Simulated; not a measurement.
# Quasiparticle gap of PtS2/PtS2 (1T bilayer), part 2 of 2

Wanted: the gap of PtS2/PtS2 (1T bilayer) with a many-body correction, and the time that it takes.

PBE, then G0W0 on it, plane waves, PAW. Known limits of the many-body steps: finite bands, screening cutoff and k mesh; no spin-orbit coupling in G0W0; no spin polarisation.

So far. Step 3 (The PBE band structure): Over mesh and path the gap is 1.036 eV, from k = (0.067, 0.067, 0.000) to k = (0.250, 0.000, 0.000). The least direct gap found is 1.395 eV, at k = (0.200, 0.000, 0.000). On the 6×6×1 mesh alone the same run gives 1.320 eV, so that mesh misses an edge of PBE: 1.320 − 1.036 = +0.284 eV.

## Step 4: One-shot GW

G0W0 replaces the xc potential by a self-energy built once from the orbitals of the start. Levels are corrected in the window of bands that the input names, at points of the mesh.

This step: G0W0 on PBE, plane waves, PAW; PAW set soft_1.

Input file input.yaml:

```yaml
crystal:
  lattice:
    - [3.5482056439, 0.0, 0.0]
    - [-1.774102822, 3.0728362255, 0.0]
    - [0.0, 0.0, 38.4]
  atoms:
    - { symbol: Pt, position: [0.0, 0.0, 0.4332289893] }
    - { symbol: S, position: [0.3333333333, 0.6666666667, 0.4652881175] }
    - { symbol: S, position: [0.6666666667, 0.3333333333, 0.400925921] }
    - { symbol: Pt, position: [0.6666666667, 0.3333333333, 0.5667291691] }
    - { symbol: S, position: [0.3333333333, 0.6666666667, 0.599074079] }
    - { symbol: S, position: [0.0, 0.0, 0.5348263954] }
  periodic: [true, true, false]
kpoints:
  mp_grid: { grid: [6, 6, 1] }
hamiltonian:
  xc: pbe
  pseudopotentials: { kind: paw, paw: { folder: soft_1 } }
scf:
  occupations: { method: fixed }
  convergence: { dr2_threshold: 1.0e-10 }
gw:
  n_empty_bands: 617
  ecut_chi: 75.0
  qp_bands: [v2, c2]
  qp_kpoints: band_edges
  screening: { model: contour_deformation }
```

The run is started by

```console
> dft run input.yaml --threads 4 --pin off --max-ram 17510MiB --backend cpu --events-out ev --progress --plain --runs-dir out
```

Numbers of over 12 decimals in the logs are rounded to 6 here.

What it wrote:

```text
[...]
Crystal: 6 atoms, lattice volume = 418.677 Å³
Basis set: ecut = 420 eV, 8067 PW (Γ)
Bands: 36, of which v1, the nominal top of the filled ones, is band 30 counted from 1 (29 counted from 0)
Symmetry: 6 space group operations
[...]
k-points: 7 of 36 (time reversal used)
[...]
SCF iter   1: F=—  HF=-28662.432164 eV  |F-HF|=—  |Δ(HF+E_count)|=         —  Δρ=5.22e-2  dr2=1.39e1  ethr=3.10e-3  ⟨swp⟩=7.6  Hψ=1428  notcnv=0  defer=21
[...]
SCF iter  17: F=-28659.801143 eV  HF=-28659.801143 eV  |F-HF|=1.06e-10  |Δ(HF+E_count)|=  6.18e-11  Δρ=4.63e-8  dr2=5.04e-11  ethr=1.00e-12  ⟨swp⟩=1.4  Hψ=538  notcnv=0
SCF 1 converged in 17 iterations: F = -28659.801143 eV  dr2 = 5.04e-11
[...]
G₀W₀ screening: q 1/7
[... further progress lines ...]
SCF converged after 17 iterations
Free energy (F): -28659.801143 eV
[...]
Internal energy: -28659.801143 eV  (E = F + TS)
E sigma→0 (E₀):  -28659.801143 eV
Fermi energy:    -5.802420 eV
[...]
--- Band table (eV; the first three rows and the last of 7) ---
  k-point 0: bands = [... 26 lower, -6.7406, -6.5629, -6.5629, -6.1022, -3.2641, -3.2641, -3.0307, -3.0307, ... 2 higher]
  k-point 1: bands = [... 26 lower, -6.5916, -6.4866, -6.4267, -5.8024, -4.3264, -4.1124, -3.6299, -3.3361, ... 2 higher]
  k-point 2: bands = [... 26 lower, -7.3161, -7.1248, -6.9986, -6.5923, -4.4031, -3.7953, -3.7032, -3.3435, ... 2 higher]
  k-point 6: bands = [... 26 lower, -7.2650, -7.1301, -6.9684, -6.9552, -4.4823, -4.2774, -4.1623, -3.7952, ... 2 higher]
--- G₀W₀: contour deformation, 7 samples at zero and on the imaginary axis and 1 off it, 36 q-points, 617 empty bands' worth ---
  eigenvalues of the whole cell's RPA ε∞ on this k-mesh (on a slab, of 1 + 4πα/V) = 1.2310, 5.0536, 5.0536; static W/v taken at q = 0 is 0.378621
  bands read: the sum over 647 bands ends inside a degenerate multiplet in 1 slot, whose members it reads at an even weight; the widest, k=0: bands 647 to 648 (counted from 1) at 1/2 each
  gw.qp_kpoints: band_edges: 6 of 7 stored k-points solved, in 1 pass; an edge of the gap read off the rows below is read off those points alone
    valence top: of the k-points left out ik 3 came nearest to being solved in a further pass, in band 30 (counted from 1, as in the quasiparticle table): it holds the edge there only if its correction is more favourable than any solved in that band by at least 1.775 eV; those differ by 0.099 eV
    conduction bottom: of the k-points left out ik 3 came nearest to being solved in a further pass, in band 31 (counted from 1, as in the quasiparticle table): it holds the edge there only if its correction is more favourable than any solved in that band by at least 0.840 eV; those differ by 0.080 eV
    ik  band        ε_KS         Σx   Σc(E_QP)       V_xc       Z   E_QP_lin       E_QP  E_QP is
     0    29     -6.5629   -18.3114     1.7046   -16.3987  0.7164    -6.7724    -6.7710  root
     0    30     -6.1022   -18.4263     1.6368   -16.5925  0.7159    -6.3004    -6.2993  root
     0    31     -3.2641   -16.8815    -3.2034   -20.6899  0.6965    -2.6439    -2.6592  root
     0    32     -3.2641   -16.8815    -3.2034   -20.6899  0.6965    -2.6439    -2.6592  root
     1    29     -6.4267   -21.7212     2.5689   -18.8849  0.7119    -6.6965    -6.6941  root
     1    30     -5.8024   -20.7358     1.8871   -18.6826  0.7210    -5.9692    -5.9685  root
     1    31     -4.3264   -16.3975    -2.8185   -19.7409  0.7288    -3.7928    -3.8016  root
     1    32     -4.1124   -16.3810    -2.9103   -19.8335  0.7262    -3.5599    -3.5701  root
     2    29     -6.9986   -21.8758     2.7976   -18.8065  0.7000    -7.2727    -7.2702  root
     2    30     -6.5923   -21.9031     2.6105   -19.0500  0.7094    -6.8371    -6.8350  root
     2    31     -4.4031   -17.2543    -2.9103   -20.7163  0.7272    -3.8416    -3.8514  root
     2    32     -3.7953   -16.7465    -3.1933   -20.5088  0.7127    -3.2106    -3.2263  root
     4    29     -6.4862   -20.8935     2.3621   -18.2763  0.7130    -6.7435    -6.7413  root
     4    30     -6.1721   -21.2966     2.1837   -18.9137  0.7186    -6.3725    -6.3713  root
     4    31     -4.4556   -15.9548    -2.9722   -19.4657  0.7281    -3.9076    -3.9170  root
     4    32     -4.3014   -16.4803    -3.0362   -20.0822  0.7255    -3.7249    -3.7358  root
     5    29     -6.9007   -23.3154     2.9616   -20.0917  0.7082    -7.1654    -7.1628  root
     5    30     -6.7202   -23.5092     2.9313   -20.3301  0.7106    -6.9702    -6.9679  root
     5    31     -4.3757   -16.3082    -2.9866   -19.8368  0.7255    -3.8239    -3.8338  root
     5    32     -4.1216   -16.3576    -3.1333   -20.0580  0.7202    -3.5425    -3.5545  root
     6    29     -6.9684   -25.3860     3.4665   -21.6620  0.7053    -7.2285    -7.2260  root
     6    30     -6.9552   -25.2395     3.4494   -21.5253  0.7044    -7.2229    -7.2201  root
     6    31     -4.4823   -16.7012    -3.0834   -20.3543  0.7255    -3.9018    -3.9126  root
     6    32     -4.2774   -16.2238    -3.2416   -20.0266  0.7215    -3.7048    -3.7162  root
```

It took 10 min on 4 threads of Arm Neoverse V2, shared host; peak memory 7.4 GiB.

This step gave:

```
bands summed                                    : 647
plane waves in the screening matrix             : 673
q-points in the mesh                            : 36
G0W0 gap over the corrected points              : 2.052 eV
k of the valence top                            : 0, 0.1667, 0
k of the conduction bottom                      : 0.1667, 0.1667, 0
starting gap on the mesh                        : 1.320 eV
Z at the valence top                            : 0.7210
Z at the conduction bottom                      : 0.7281
least direct G0W0 gap over the corrected points : 2.167 eV
```

Over 6 of 7 irreducible mesh points the G0W0 gap is 2.052 eV, from k = (0.000, 0.167, 0.000) to k = (0.167, 0.167, 0.000). The PBE gap of this run on the mesh is 1.320 eV. Other states bound it: the two that bound the G0W0 gap lie 1.347 eV apart in PBE, so state for state the correction is 2.052 − 1.347 = +0.705 eV, while gap against gap it is 2.052 − 1.320 = +0.732 eV.

Labels follow the order of the start: v1 is the top filled band, c1 the lowest empty one; levels that stay degenerate share a row, the window can cut a multiplet, doubted levels are not marked in this list, bands outside the window were not corrected, and the list may be a part of the corrected levels. Levels before and after the correction, in eV, zero at the valence-band top of each column:

```csv
,conduction bottom,valence top
Kohn-Sham,1.32,0.00
G0W0,2.05,0.00
```

```csv
,level,occupation,energy (eV)
Kohn-Sham,(0 0.167 0) v2,2,-0.624
Kohn-Sham,(0 0.167 0) v1,2,0.000
Kohn-Sham,(0 0.167 0) c1,0,1.476
Kohn-Sham,(0 0.167 0) c2,0,1.690
Kohn-Sham,(0.167 0.167 0) v2,2,-0.684
Kohn-Sham,(0.167 0.167 0) v1,2,-0.370
Kohn-Sham,(0.167 0.167 0) c1,0,1.347
Kohn-Sham,(0.167 0.167 0) c2,0,1.501
G0W0,(0 0.167 0) v2,2,-0.726
G0W0,(0 0.167 0) v1,2,0.000
G0W0,(0 0.167 0) c1,0,2.167
G0W0,(0 0.167 0) c2,0,2.398
G0W0,(0.167 0.167 0) v2,2,-0.773
G0W0,(0.167 0.167 0) v1,2,-0.403
G0W0,(0.167 0.167 0) c1,0,2.052
G0W0,(0.167 0.167 0) c2,0,2.233
```

The parts of the quasiparticle energy for the two states that bound the G0W0 gap, in eV on the run's own scale (QP = start + Σx + Σc − Vxc, with Σc at the quasiparticle energy):

```csv
edge,k,band,start,Σx,Σc,Vxc,Z,QP
valence top,"(0.000, 0.167, 0.000)",30,−5.802,−20.736,1.887,−18.683,0.721,−5.968
conduction bottom,"(0.167, 0.167, 0.000)",31,−4.456,−15.955,−2.972,−19.466,0.728,−3.917
```

## Step 5: Spin-orbit coupling

This run has two-component orbitals with spin-orbit coupling.

This step: DFT, PBE with spin-orbit coupling, plane waves, PAW; PAW set soft_1.

input.yaml: that of step 4 with these lines changed.

```diff
@@ -15,13 +15,27 @@
   mp_grid: { grid: [6, 6, 1] }
+  band_path:
+    path:
+      - [0.0, 0.0, 0.0]
+      - [0.5, 0.0, 0.0]
+      - [0.3333333333, 0.3333333333, 0.0]
+      - [0.0666666667, 0.0666666667, 0.0]
+      - [0.25, 0.0, 0.0]
+      - [0.2, 0.0, 0.0]
+    npoints: 1
 hamiltonian:
   xc: pbe
-  pseudopotentials: { kind: paw, paw: { folder: soft_1 } }
+  pseudopotentials: { kind: paw_fr, paw: { folder: soft_1 } }
 scf:
-  occupations: { method: fixed }
-  convergence: { dr2_threshold: 1.0e-10 }
-gw:
-  n_empty_bands: 617
-  ecut_chi: 75.0
-  qp_bands: [v2, c2]
-  qp_kpoints: band_edges
-  screening: { model: contour_deformation }
+  occupations: { method: fermi_dirac, width: 0.02 }
+  n_extra_bands: 12
+magnetization:
+  noncollinear: true
+  spin_orbit: true
+output:
+  eigenvalues: true
+  forces: true
+  stress: true
+  write_density: true
+  write_potential: true
+  elf: true
+  volumetric_format: npy
```

What it wrote:

```text
[...]
non-collinear run that drives no moment, with spin-orbit: no starting moment large enough to seed its density (crystal.atoms[].spin), no starting occupations that ask for one, no magnetisation constraint and no magnetic field, so the semilocal B_xc is pinned to zero
Crystal: 6 atoms, lattice volume = 418.677 Å³
Basis set: ecut = 420 eV, 8067 PW (Γ), exchange–correlation on 48×48×540 points (8 copies of the dense FFT grid, shifted against one another)
Bands: 72, of which v1, the nominal top of the filled ones, is band 60 counted from 1 (59 counted from 0)
Symmetry: 6 space group operations + 6 with time reversal
[...]
k-points: 7 of 36 (time reversal used)
Projection manifold: j_resolved (fully-relativistic pseudo-atomic orbitals)
[...]
SCF iter   1: F=—  HF=-28732.117992 eV  |F-HF|=—  |Δ(HF+E_count)|=         —  Δρ=5.37e-2  dr2=1.53e1  dr2_m=0.00e0 (ungated)  ethr=3.10e-3  |M|=0.00e0 ∫|m|=0.00e0 μB  |m|>n=0.0e0 m-floor=0.0e0 τ_xc=0.0e0  β_m=0.30  ⟨swp⟩=21.4  Hψ=4417  notcnv=0
[...]
spin=Noncollinear: Resta preconditioning applied to the charge; magnetization (m_x, m_y, m_z) channels mix plain (no charge-response kernel on spin).
SCF iter   2: F=—  HF=-28729.258403 eV  |F-HF|=—  |Δ(HF+E_count)|=    2.86e0  Δρ=1.85e-2  dr2=4.96e-1  dr2_m=0.00e0 (ungated)  ethr=3.10e-3  |M|=0.00e0 ∫|m|=0.00e0 μB  |m|>n=0.0e0 m-floor=0.0e0 τ_xc=0.0e0  β_m=0.32  ⟨swp⟩=4.4  Hψ=1490  notcnv=0  defer=28
[...]
Absolute magnetization: 0.0000 μB (∫|m|)
  site 0: m = (+0.0000, +0.0000, +0.0000) μB, |m| = 0.0000 μB  (R = 0.99 Å)
  site 1: m = (+0.0000, +0.0000, +0.0000) μB, |m| = 0.0000 μB  (R = 0.99 Å)
  site 2: m = (+0.0000, +0.0000, +0.0000) μB, |m| = 0.0000 μB  (R = 0.99 Å)
  site 3: m = (+0.0000, +0.0000, +0.0000) μB, |m| = 0.0000 μB  (R = 0.98 Å)
  site 4: m = (+0.0000, +0.0000, +0.0000) μB, |m| = 0.0000 μB  (R = 0.99 Å)
  site 5: m = (+0.0000, +0.0000, +0.0000) μB, |m| = 0.0000 μB  (R = 0.98 Å)
Free energy (F): -28729.201894 eV
[...]
Internal energy: -28729.201894 eV  (E = F + TS)
E sigma→0 (E₀):  -28729.201894 eV
Fermi energy:    -5.129578 eV
[...]
--- Forces (eV/Å), atoms counted from 1 ---
  atom   1  Pt     0.00000000     0.00000000    -0.10364028
  atom   2  S     -0.00000000     0.00000000    -0.03221077
  atom   3  S      0.00000000     0.00000000    -0.11709480
  atom   4  Pt    -0.00000000     0.00000000     0.11017224
  atom   5  S      0.00000000    -0.00000000     0.11504591
  atom   6  S     -0.00000000     0.00000000     0.02770134
  max |Σ_I F_I| component: 2.64e-5 eV/Å
--- 2D stress c σ (N/m, compression-positive) ---
        3.172255      -0.000000       0.000000
       -0.000000       3.172255       0.000000
        0.000000       0.000000       0.000000
  P = ½ c Tr σ = 3.1723 N/m
--- Band table (eV; the first three rows and the last of 7) ---
  k-point 0: bands = [... 56 lower, -6.4742, -6.4742, -6.0993, -6.0993, -3.3867, -3.3867, -3.1572, -3.1572, ... 8 higher]
  k-point 1: bands = [... 56 lower, -6.3589, -6.3260, -5.7928, -5.7922, -4.3333, -4.2999, -4.1259, -4.0954, ... 8 higher]
  k-point 2: bands = [... 56 lower, -6.8860, -6.8718, -6.5384, -6.5108, -4.3816, -4.3707, -3.8005, -3.7976, ... 8 higher]
  k-point 6: bands = [... 56 lower, -7.0293, -6.9261, -6.8719, -6.8652, -4.4947, -4.4101, -4.3093, -4.2074, ... 8 higher]
[key lines of the parts left out:]
SCF converged after 13 iterations
Magnetization: |M| = 0.0000 μB,  M = (+0.0000, +0.0000, +0.0000) μB
```

Elapsed: 37 s, on 4 threads; peak memory 2.2 GiB; 2.4 min of CPU time.

Numbers from this step:

```
gap                             : 1.053 eV
valence top at                  : k = (0.067, 0.067, 0.000)
conduction bottom at            : k = (0.250, 0.000, 0.000)
least direct gap                : 1.381 eV
cell height                     : 38.4 Å
thickness between outer atoms   : 7.609 Å
ionisation potential (top face) : 5.800 eV
electron affinity (top face)    : 4.747 eV
```

Over mesh and listed points the gap is 1.053 eV, from k = (0.067, 0.067, 0.000) to k = (0.250, 0.000, 0.000). The least direct gap found is 1.381 eV, at k = (0.200, 0.000, 0.000). On the 6×6×1 mesh alone the same run gives 1.297 eV, so that mesh misses an edge of PBE+SOC: 1.297 − 1.053 = +0.244 eV. PBE+SOC against PBE: 1.053 − 1.036 = +0.017 eV, with the same mesh, set of files (read in its fully relativistic form for the spin-orbit run) and cutoff, and both edges at the same k points. The spin-orbit run sees mesh and listed points alone, so its gap is an upper bound: the coupling can move an edge off these points, the more so as this crystal has no centre of inversion, and the change over the zone, its sign included where it is small, is not known. The program's warnings for this run: xc potential rough in thin density.

## Step 6: Side by side

Each gap is the least one over the points named; times are wall times on shared hosts, not benchmarks. A G0W0 time includes the run's own self-consistent start. Runs with listed points see these and the mesh alone, so an edge that moves elsewhere is missed. Rows marked * are further runs, not shown as steps, whose inputs differ from the G0W0 step on the same start in the columns given; solver thresholds can differ too.

```csv
level,mesh,"files, cutoff","bands summed, screening",points,gap (eV),valence top,conduction bottom,least direct gap (eV),time
PBE,6×6×1,"soft_1 PAW, 420 eV",-,mesh and path,1.036,"(0.067, 0.067, 0.000)","(0.250, 0.000, 0.000)",1.395,8.1 s
PBE+SOC,6×6×1,"soft_1 PAW, 420 eV",-,mesh and listed points,1.053,"(0.067, 0.067, 0.000)","(0.250, 0.000, 0.000)",1.381,37 s
G0W0@PBE*,6×6×1,"soft_1 PAW, 420 eV","279, 41 eV",6 of 7 irreducible mesh points,1.990,"(0.000, 0.167, 0.000)","(0.167, 0.167, 0.000)",2.108,1.7 min
G0W0@PBE,6×6×1,"soft_1 PAW, 420 eV","647, 75 eV",6 of 7 irreducible mesh points,2.052,"(0.000, 0.167, 0.000)","(0.167, 0.167, 0.000)",2.167,10 min
```

## Step 7: Results

```json
{"PBE gap over mesh and path": "1.036 eV, from k = (0.067, 0.067, 0.000) to k = (0.250, 0.000, 0.000)", "G0W0@PBE gap over 6 of 7 irreducible mesh points": "2.052 eV, from k = (0.000, 0.167, 0.000) to k = (0.167, 0.167, 0.000)", "PBE+SOC gap over mesh and listed points": "1.053 eV", "GW settings": "6×6×1 mesh, 617 empty bands, screening to 75 eV, PAW set soft_1 files", "known limits": "finite bands, screening cutoff and k mesh; no spin-orbit coupling in G0W0; no spin polarisation"}
```

Over 6 of 7 irreducible mesh points the G0W0 gap is 2.052 eV, from k = (0.000, 0.167, 0.000) to k = (0.167, 0.167, 0.000). The PBE gap of this run on the mesh is 1.320 eV. Other states bound it: the two that bound the G0W0 gap lie 1.347 eV apart in PBE, so state for state the correction is 2.052 − 1.347 = +0.705 eV, while gap against gap it is 2.052 − 1.320 = +0.732 eV. The valence state moves by −5.968 − (−5.802) = −0.166 eV and the conduction state by −3.917 − (−4.456) = +0.539 eV, on the run's own scale; with 279 bands the edge states move by +0.145 and +0.789 eV, so the split between the edges depends on the bands and cutoff. Over mesh and path, PBE puts the valence top at k = (0.067, 0.067, 0.000) and conduction bottom at k = (0.250, 0.000, 0.000), where no G0W0 correction was computed. The G0W0 gap over the whole zone is therefore not known from this run; at its settings it can only be equal to or under the 2.052 eV found, and no correction is carried over from another point. For the start itself the gap is 1.036 eV over mesh and path and 1.320 eV on the mesh of the G0W0 run. From 279 bands and 41 eV to 647 bands and 75 eV the gap moves by 2.052 − 1.990 = +0.062 eV; bands and screening cutoff rise together, so their parts are not told apart. Two runs can't test a law of convergence, so the limit is not known. PBE+SOC against PBE: 1.053 − 1.036 = +0.017 eV, with the same mesh, set of files (read in its fully relativistic form for the spin-orbit run) and cutoff, and both edges at the same k points. The spin-orbit run sees mesh and listed points alone, so its gap is an upper bound: the coupling can move an edge off these points, the more so as this crystal has no centre of inversion, and the change over the zone, its sign included where it is small, is not known. What spin-orbit coupling does to the G0W0 levels was not computed, so no sum with the G0W0 gap is formed. The G0W0 runs are scalar-relativistic. The runs have no spin polarisation, and the cell holds Pt; whether a magnetic state lies lower is not shown here. Where d states form a band edge, one-shot GW is known to depend on its start; the orbital character of the edges was not analysed here. No pair of G0W0 runs that differ in the mesh alone is shown (6×6×1 is a supercell whose nearest images lie 21 Å apart), so the error from the mesh is not known here. G0W0 is shown with one set of atomic data (soft_1 PAW), so the error from the files is not known here.

[Paths, hosts, dates, memory and timing lines, banners, echoed tables and standing remarks are left out of the program output.]

[Logs are printed without paths, hosts, clocks, repeated set-up lines and the standing remarks that a program may print on its own settings, such as how far it seeks lower states.]

[Runs of the session that timed out or met a known fault of the program may be left out.]

[Cells called generated may have been cut or substituted from an entry of the Crystallography Open Database or the Materials Project.]

[Hosts, paths, dates, database ids (printed as entryN), source tags and the programs' standing remarks are cut or masked in the printed files.]
